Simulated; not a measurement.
# WS2 monolayer (2H): modes against uniaxial strain along the armchair direction, normal to a, with the width clamped, part 2 of 3

Wanted: the shifts of the zone-centre modes of WS2 monolayer (2H) with strain.

DFT PBEsol, scalar-relativistic, plane waves, PAW; PAW set soft_1.

So far: Set-up; Bringing the structure to rest.

## 3. Tight relaxation

Phonons need small forces and stress, so the relaxation is finished with tight tolerances on 12×12×1 k points.

File input.yaml:

```yaml
crystal:
  lattice:
    - [3.145972506, 0.0, 0.0]
    - [-1.572986253, 2.7244921098, 0.0]
    - [0.0, 0.0, 30.0]
  atoms:
    - { symbol: W, position: [0.3333333333, 0.6666666667, 0.3333333333] }
    - { symbol: S, position: [0.6666666667, 0.3333333333, 0.3855624159] }
    - { symbol: S, position: [0.6666666667, 0.3333333333, 0.2811042508] }
  periodic: [true, true, false]
kpoints:
  mp_grid: { grid: [12, 12, 1] }
hamiltonian:
  xc: pbesol
  pseudopotentials: { kind: paw, paw: { folder: soft_1 }, xc_functional: pbe }
scf:
  occupations: { method: fixed }
output:
  forces: true
  stress: true
  eigenvalues: true
  write_density: true
  write_potential: true
  elf: true
  volumetric_format: npy
relax:
  adjacent_minimum: "off"
  f_tol: 0.001
  max_steps: 60
  cell: { stress_2d_tol: 0.002 }
```

On the command line:

```sh
> dft run input.yaml --threads 4 --pin off --max-ram 16384MiB --backend cpu --events-out ev --progress --plain --runs-dir out
```

Numbers of over 12 decimals in the logs are rounded to 6 here.

The program printed:

```text
[...]
Crystal: 3 atoms, lattice volume = 257.135 Å³
Basis set: ecut = 420 eV, 4961 PW (Γ), exchange–correlation on 48×48×432 points (8 copies of the dense FFT grid, shifted against one another)
Bands: 17, of which v1, the nominal top of the filled ones, is band 13 counted from 1 (12 counted from 0)
Symmetry: 12 space group operations
[...]
--- Relaxed structure (3 steps of the walk, 3 accepted, 1 SCFs on fresh bases) ---
[...]
cell:  # Å, volume = 257.1148 Å³
    - [3.145847, 0.0, 0]
    - [-1.572923, 2.724383, 0]
    - [0, 0, 30.0]
  atoms:
    - { symbol: W, position: [0.333333, 0.666667, 0.333333] }
    - { symbol: S, position: [0.666667, 0.333333, 0.385562] }
    - { symbol: S, position: [0.666667, 0.333333, 0.281105] }
[key lines of the parts left out:]
SCF converged after 11 iterations
Free energy (F): -12030.069990 eV
Fermi energy:    -5.738568 eV
P = ½ c Tr σ = 0.0000 N/m
```

Wall time 12 s (4 threads of Arm Neoverse V2, shared host); peak memory 0.53 GiB; 45 s of CPU time.

Little changed from the start: no atom moved by 0.005 Å and no cell edge by 0.1 %.

ELF in the ac plane at fractional y = 0.333, with atoms of S within 0.2 Å of it. It is the smooth field of the valence electrons, not physical close to the nuclei.

Ten even steps from '_' (0.00) to '@' (0.84), each cell a mean:
```
________________________________
________________________________
________________________________
________________________________
________________________________
________________________________
________________________________
________________________________
________________________________
________________________________
________________________________
________________________________
__________________........______
--________::==**%%@@@@@@@@%%##++
%%==....--##@@@@%%**====++%%@@@@
----::::----==++**++++++++**++==
==--::::--==++**##**++++++**##**
##==....--**@@@@@@##++++**%%@@@@
::________..--++####%%%%%%##**==
________________________________
________________________________
________________________________
________________________________
________________________________
```
Columns run along a (3.1 Å), rows up along c (30.0 Å). Atoms in or near the plane, at fractional coordinates: S at (0.67, 0.39), S at (0.67, 0.28).

Electrostatic potential energy in the ac plane at fractional y = 0.333, with atoms of S within 0.2 Å of it. With pseudopotentials it is smooth inside the atoms' cores, unlike the true potential.

Ten even steps from '_' (-35 eV) to '@' (0 eV), each cell a mean:
```
@@@@@@@@@@@@@@@@@@@@@@@@@@@@@@@@
@@@@@@@@@@@@@@@@@@@@@@@@@@@@@@@@
@@@@@@@@@@@@@@@@@@@@@@@@@@@@@@@@
@@@@@@@@@@@@@@@@@@@@@@@@@@@@@@@@
@@@@@@@@@@@@@@@@@@@@@@@@@@@@@@@@
@@@@@@@@@@@@@@@@@@@@@@@@@@@@@@@@
@@@@@@@@@@@@@@@@@@@@@@@@@@@@@@@@
@@@@@@@@@@@@@@@@@@@@@@@@@@@@@@@@
@@@@@@@@@@@@@@@@@@@@@@@@@@@@@@@@
@@@@@@@@@@@@@@@@@@@@@@@@@@@@@@@@
@@@@@@@@@@@@@@@@@@@@@@@@@@@@@@@@
@@@@@@@@@@@@@@@@@@@@@@@@@@@@@@@@
@@@@@@@@@@@@@@@@@@@@@@@@@@@@@@@@
@@@@@@@@@@@@@@@@@@@@@@%%@@@@@@@@
%%%%@@@@@@%%**--____________::**
**++++==++********++++++++++****
****************====----====++**
%%@@@@@@@@%%##==::..........--**
@@@@@@@@@@@@@@@@@@@@@@@@@@@@@@@@
@@@@@@@@@@@@@@@@@@@@@@@@@@@@@@@@
@@@@@@@@@@@@@@@@@@@@@@@@@@@@@@@@
@@@@@@@@@@@@@@@@@@@@@@@@@@@@@@@@
@@@@@@@@@@@@@@@@@@@@@@@@@@@@@@@@
@@@@@@@@@@@@@@@@@@@@@@@@@@@@@@@@
```
Columns run along a (3.1 Å; values clipped at the 3rd and 97th percentile), rows up along c (30.0 Å). Atoms in or near the plane, at fractional coordinates: S at (0.67, 0.39), S at (0.67, 0.28).

Valence density in the ac plane at fractional y = 0.333, with atoms of S within 0.2 Å of it. It is the smooth field of the valence electrons, not physical close to the nuclei.

Ten even steps from '_' (0.0 e/Å³) to '@' (1.0 e/Å³), each cell a mean:
```
________________________________
________________________________
________________________________
________________________________
________________________________
________________________________
________________________________
________________________________
________________________________
________________________________
________________________________
________________________________
________________________________
________________............____
--::......::++##@@@@####%%@@%%++
====++++++====++++********++++==
============++**####****####**++
::........::==**%%%%####%%%%##++
________________________________
________________________________
________________________________
________________________________
________________________________
________________________________
```
Columns run along a (3.1 Å), rows up along c (30.0 Å). Atoms in or near the plane, at fractional coordinates: S at (0.67, 0.39), S at (0.67, 0.28).

The largest force component left is 0.060 meV/Å, within the tolerances set.

## 4. Zone-centre response at rest

Phonons follow from the second derivative of the energy, found here by linear response.

The modes at rest are the reference of the series.

input.yaml, the sections that differ from step 3:

```yaml
crystal:
  lattice:
    - [3.1458467052, 0.0, 0.0]
    - [-1.5729233526, 2.7243831631, 0.0]
    - [0.0, 0.0, 30.0]
  atoms:
    - { symbol: W, position: [0.3333333333, 0.6666666667, 0.3333333333] }
    - { symbol: S, position: [0.6666666667, 0.3333333333, 0.3855621539] }
    - { symbol: S, position: [0.6666666667, 0.3333333333, 0.2811045128] }
  periodic: [true, true, false]
output:
  eigenvalues: true
phonons:
  method: dfpt
# kpoints, hamiltonian, scf: as in step 3
# relax: removed
```

The program printed:

```text
[...]
Crystal: 3 atoms, lattice volume = 257.115 Å³
Basis set: ecut = 420 eV, 4961 PW (Γ), exchange–correlation on 48×48×432 points (8 copies of the dense FFT grid, shifted against one another)
Bands: 17, of which v1, the nominal top of the filled ones, is band 13 counted from 1 (12 counted from 0)
Symmetry: 12 space group operations
k-points: 43 of 144 (irreducible under 2 space group operations, time reversal used)
[...]
SCF iter   1: F=—  HF=-12030.505340 eV  |F-HF|=—  |Δ(HF+E_count)|=         —  Δρ=2.05e-2  dr2=1.27e0  ethr=3.10e-3  ⟨swp⟩=7.6  Hψ=5333  notcnv=0  defer=68
[...]
SCF iter  10: F=-12030.069990 eV  HF=-12030.069990 eV  |F-HF|=7.28e-12  |Δ(HF+E_count)|=  1.89e-10  Δρ=5.64e-8  dr2=6.44e-12  ethr=1.00e-12  ⟨swp⟩=23.2  Hψ=9699  notcnv=0
SCF 1 converged in 10 iterations: F = -12030.069990 eV  dr2 = 6.44e-12
[...]
DFPT response loops at Γ: preconditioner auto → none (the input reference at scf.mixing.eps_inf says where Resta's filter doesn't serve); β = 0.50; Broyden in place of MSR1
SCF converged after 10 iterations
Free energy (F): -12030.069990 eV
[...]
Internal energy: -12030.069990 eV  (E = F + TS)
E sigma→0 (E₀):  -12030.069990 eV
Fermi energy:    -5.738570 eV
[...]
--- Band table (eV; the first three rows and the last of 43) ---
  k-point 0: bands = [... 9 lower, -7.9207, -7.3086, -7.3086, -5.8639, -2.7482, -2.7482, -2.5709, -2.5709]
  k-point 1: bands = [... 9 lower, -8.3144, -7.4980, -7.1240, -5.9129, -2.8838, -2.8591, -2.6816, -2.5243]
  k-point 2: bands = [... 9 lower, -8.1450, -7.9376, -7.1265, -6.1594, -3.3429, -2.9193, -2.8542, -2.0140]
  k-point 42: bands = [... 9 lower, -9.3551, -9.1162, -7.6562, -6.3483, -3.2456, -2.3021, -2.2781, -0.4687]
--- Phonons (Γ-DFPT): 4 representative perturbations + reference, on 43 of 144 k-points (Σ response iterations 17) ---
  k mesh reduced under 2 symmetry operations, with k and −k counted as one. Each operation leaves every solved perturbation unchanged. A smaller set is not used because it would not reduce the number of displacements times k-points to solve
  ASR residual: 7.087e-5 → 0.000e0 eV/Å²; symmetrization residual: 1.246e-5 eV/Å²
  ASR residual per site (eV/Å²): 7.09e-5 4.12e-5 4.12e-5
  Γ frequencies (cm⁻¹): 0.00 0.00 0.00 295.32 295.32 355.58 355.58 416.22 437.89
  non-analytic LO–TO correction: not included (Born effective charges unavailable; polar crystals: no LO–TO splitting at Γ)
```

Elapsed: 28 s, on 4 threads; peak memory 1 GiB.

This step gave:

| Property | Result |
| --- | --- |
| sum-rule residual before enforcement | 7.09e-5 eV/Å² |
| point group | -6m2 |
| highest optical mode at the zone centre (no LO-TO term) | 437.9 cm⁻¹ |
| lowest optical zone-centre mode | 295.3 cm⁻¹ |

Without the LO-TO term. Patterns of degenerate modes are one choice out of their space. The modes at Γ (shares of kinetic energy by element, %):

```tsv
mode	frequency (cm⁻¹)	symmetry	W %	S %
1	0.0	acoustic	74	26
2	0.0	acoustic	74	26
3	0.0	acoustic	74	26
4	295.3	E''	0	100
5	295.3	E''	0	100
6	355.6	E'	26	74
7	355.6	E'	26	74
8	416.2	A1'	0	100
9	437.9	A2''	26	74
```

Displacements in mode 4 (295.3 cm⁻¹), the largest set to 1:
```
W1   0.00  0.00  0.00
S2   0.09 -1.00  0.00
S3  -0.09  1.00  0.00
```

Displacements in mode 7 (355.6 cm⁻¹), the largest set to 1:
```
W1   0.00 -0.35  0.00
S2   0.00  1.00  0.00
S3   0.00  1.00  0.00
```

Before it was imposed, the acoustic sum rule was missed by 7.1e-5 eV/Å². Small misses are needed for a sound result but don't prove that mesh and cutoff are converged. The lowest optical mode is real, 295 cm⁻¹.

## 5. Relaxation of a member: uniaxial strain of +5 % along the armchair direction, normal to a, with the width clamped

The cell takes a uniaxial strain of +5 % along the armchair direction, normal to a, with the width clamped. The cell is held, and the atoms relax in it.

input.yaml, the sections that differ from step 4:

```yaml
crystal:
  lattice:
    - [3.1458467052, 0.0, 0.0]
    - [-1.5729233526, 2.8606023211, 0.0]
    - [0.0, 0.0, 30.0]
  atoms:
    - { symbol: W, position: [0.3347291761, 0.6694583521, 0.3333333333] }
    - { symbol: S, position: [0.6659687453, 0.3319374905, 0.3848050449] }
    - { symbol: S, position: [0.6659687453, 0.3319374905, 0.2818616218] }
  periodic: [true, true, false]
output:
  forces: true
  stress: true
  eigenvalues: true
relax:
  adjacent_minimum: "off"
  f_tol: 0.001
  max_steps: 60
# kpoints, hamiltonian, scf: as in step 4
# phonons: removed
```

The program printed:

```text
[...]
--- Relaxed structure (6 steps of the walk, 6 accepted, 0 SCFs on fresh bases) ---
  F+E_penalty+E_count = -12029.97736221 eV   max|allowed force component| = 7.785e-6 eV/Å
  cell:  # Å, volume = 269.9705 Å³
    - [3.1458467052, 0.0, 0.0]
    - [-1.5729233526, 2.8606023211, 0.0]
    - [0.0, 0.0, 30.0]
  atoms:
    - { symbol: W, position: [0.335004, 0.670008, 0.333333] }
    - { symbol: S, position: [0.665831, 0.331662, 0.384620] }
    - { symbol: S, position: [0.665831, 0.331662, 0.282047] }
[key lines of the parts left out:]
SCF converged after 2 iterations
Free energy (F): -12029.977362 eV
Fermi energy:    -5.662373 eV
P = ½ c Tr σ = -3.9870 N/m
```

Wall time 28 s (4 threads); peak memory 0.62 GiB; 1.8 min of CPU time.

Relaxation path:

```tsv
step	energy less that of the first step (eV)	largest force component (eV/Å)
1	0.0000	0.1086
2	-0.0004	0.0699
3	-0.0006	0.0033
4	-0.0006	0.0033
5	-0.0006	0.0014
6	-0.0006	0.0000
```

Forces are held to the 4 operations that the run works with; a distortion that breaks them can't arise in this run.

Final coordinates:

```cif
data_structure
_symmetry_space_group_name_H-M 'P 1'
_symmetry_Int_Tables_number 1
_cell_length_a 3.1458
_cell_length_b 3.2645
_cell_length_c 30.0000
_cell_angle_alpha 90.000
_cell_angle_beta 90.000
_cell_angle_gamma 118.805
_cell_volume 269.97
loop_
_atom_site_label
_atom_site_type_symbol
_atom_site_fract_x
_atom_site_fract_y
_atom_site_fract_z
_atom_site_occupancy
W1 W 0.33500 0.67001 0.33333 1
S2 S 0.66583 0.33166 0.38462 1
S3 S 0.66583 0.33166 0.28205 1
```

Numbers from this step:

- gap on the k-mesh: 1.409 eV
- area per atom: 3 Å²

The largest force component left is 0.0080 meV/Å.

## 6. Zone-centre modes of the member: uniaxial strain of +5 % along the armchair direction, normal to a, with the width clamped

The zone-centre modes follow for uniaxial strain of +5 % along the armchair direction, normal to a, with the width clamped.

input.yaml, the sections that differ from step 5:

```yaml
crystal:
  lattice:
    - [3.1458467052, 0.0, 0.0]
    - [-1.5729233526, 2.8606023211, 0.0]
    - [0.0, 0.0, 30.0]
  atoms:
    - { symbol: W, position: [0.335004188, 0.670008376, 0.3333333333] }
    - { symbol: S, position: [0.6658312393, 0.3316624785, 0.3846200241] }
    - { symbol: S, position: [0.6658312393, 0.3316624785, 0.2820466426] }
  periodic: [true, true, false]
output:
  eigenvalues: true
phonons:
  method: dfpt
# kpoints, hamiltonian, scf: as in step 5
# relax: removed
```

The program printed:

```text
zone centre: on kpoints.mp_grid the ground state, and the responses unless they are solved on pairs of k-points, stand on 43 of the mesh's 144 k-points, reduced under 2 symmetry operations, with k and −k counted as one. Each operation leaves every solved displacement unchanged or reverses it
[...]
Crystal: 3 atoms, lattice volume = 269.970 Å³
Basis set: ecut = 420 eV, 5309 PW (Γ), exchange–correlation on 48×48×432 points (8 copies of the dense FFT grid, shifted against one another)
Bands: 17, of which v1, the nominal top of the filled ones, is band 13 counted from 1 (12 counted from 0)
Symmetry: 4 space group operations
k-points: 43 of 144 (irreducible under 2 space group operations, time reversal used)
[...]
SCF iter   1: F=—  HF=-12030.399021 eV  |F-HF|=—  |Δ(HF+E_count)|=         —  Δρ=2.06e-2  dr2=1.27e0  ethr=3.10e-3  ⟨swp⟩=7.9  Hψ=5299  notcnv=0  defer=71
[...]
SCF iter  10: F=-12029.977362 eV  HF=-12029.977362 eV  |F-HF|=1.64e-11  |Δ(HF+E_count)|=  2.31e-10  Δρ=2.22e-7  dr2=8.17e-11  ethr=1.00e-12  ⟨swp⟩=24.2  Hψ=10214  notcnv=0
SCF 1 converged in 10 iterations: F = -12029.977362 eV  dr2 = 8.17e-11
[...]
SCF converged after 10 iterations
Free energy (F): -12029.977362 eV
[...]
Internal energy: -12029.977362 eV  (E = F + TS)
E sigma→0 (E₀):  -12029.977362 eV
Fermi energy:    -5.662354 eV
[...]
--- Band table (eV; the first three rows and the last of 43) ---
  k-point 0: bands = [... 9 lower, -7.8427, -7.6338, -7.4128, -5.6624, -3.1603, -3.0113, -2.8642, -2.5094]
  k-point 1: bands = [... 9 lower, -8.3690, -7.5620, -7.2890, -5.7677, -3.2340, -3.2074, -2.6707, -2.6082]
  k-point 2: bands = [... 9 lower, -8.1687, -7.9166, -7.1905, -6.1427, -3.4948, -3.1099, -2.8389, -2.2076]
  k-point 42: bands = [... 9 lower, -9.3483, -9.0160, -7.5148, -6.6010, -3.3761, -2.4607, -2.3739, -0.8004]
[...]
ASR residual: 1.125e-4 → 0.000e0 eV/Å²; symmetrization residual: 6.523e-6 eV/Å²
  ASR residual per site (eV/Å²): 1.12e-4 7.58e-5 7.58e-5
  Γ frequencies (cm⁻¹): 0.00 0.00 0.00 282.47 292.62 337.34 350.45 413.12 425.37
[...]
```

Wall time 36 s (4 threads); peak memory 1 GiB.

Numbers from this step:

| Property | Result |
| --- | --- |
| sum-rule residual before enforcement | 1.12e-4 eV/Å² |
| point group | mm2 |
| highest optical mode at the zone centre (no LO-TO term) | 425.4 cm⁻¹ |
| lowest optical zone-centre mode | 282.5 cm⁻¹ |

Without the LO-TO term. Patterns of degenerate modes are one choice out of their space. Modes at Γ, with each element's share of the kinetic energy:

```tsv
mode	frequency (cm⁻¹)	symmetry	W %	S %
1	0.0	acoustic	74	26
2	0.0	acoustic	74	26
3	0.0	acoustic	74	26
4	282.5	B1	0	100
5	292.6	A2	0	100
6	337.3	A1	25	75
7	350.4	B2	26	74
8	413.1	A1	0	100
9	425.4	B1	26	74
```

The lowest optical mode is real, 282 cm⁻¹, and the highest lies at 425.4 cm⁻¹.

Between step 4 and this run (strain 5 %) the value for the highest optical mode at the zone centre (no LO-TO term) moves from 438 cm⁻¹ to 425 cm⁻¹ (-3 %).

(Continued in part 3 of 3.)

[Logs are printed without paths, hosts, clocks, repeated set-up lines and the standing remarks that a program may print on its own settings, such as how far it seeks lower states.]

[Hosts, paths, dates, database ids (printed as entryN), source tags and the programs' standing remarks are cut or masked in the printed files.]
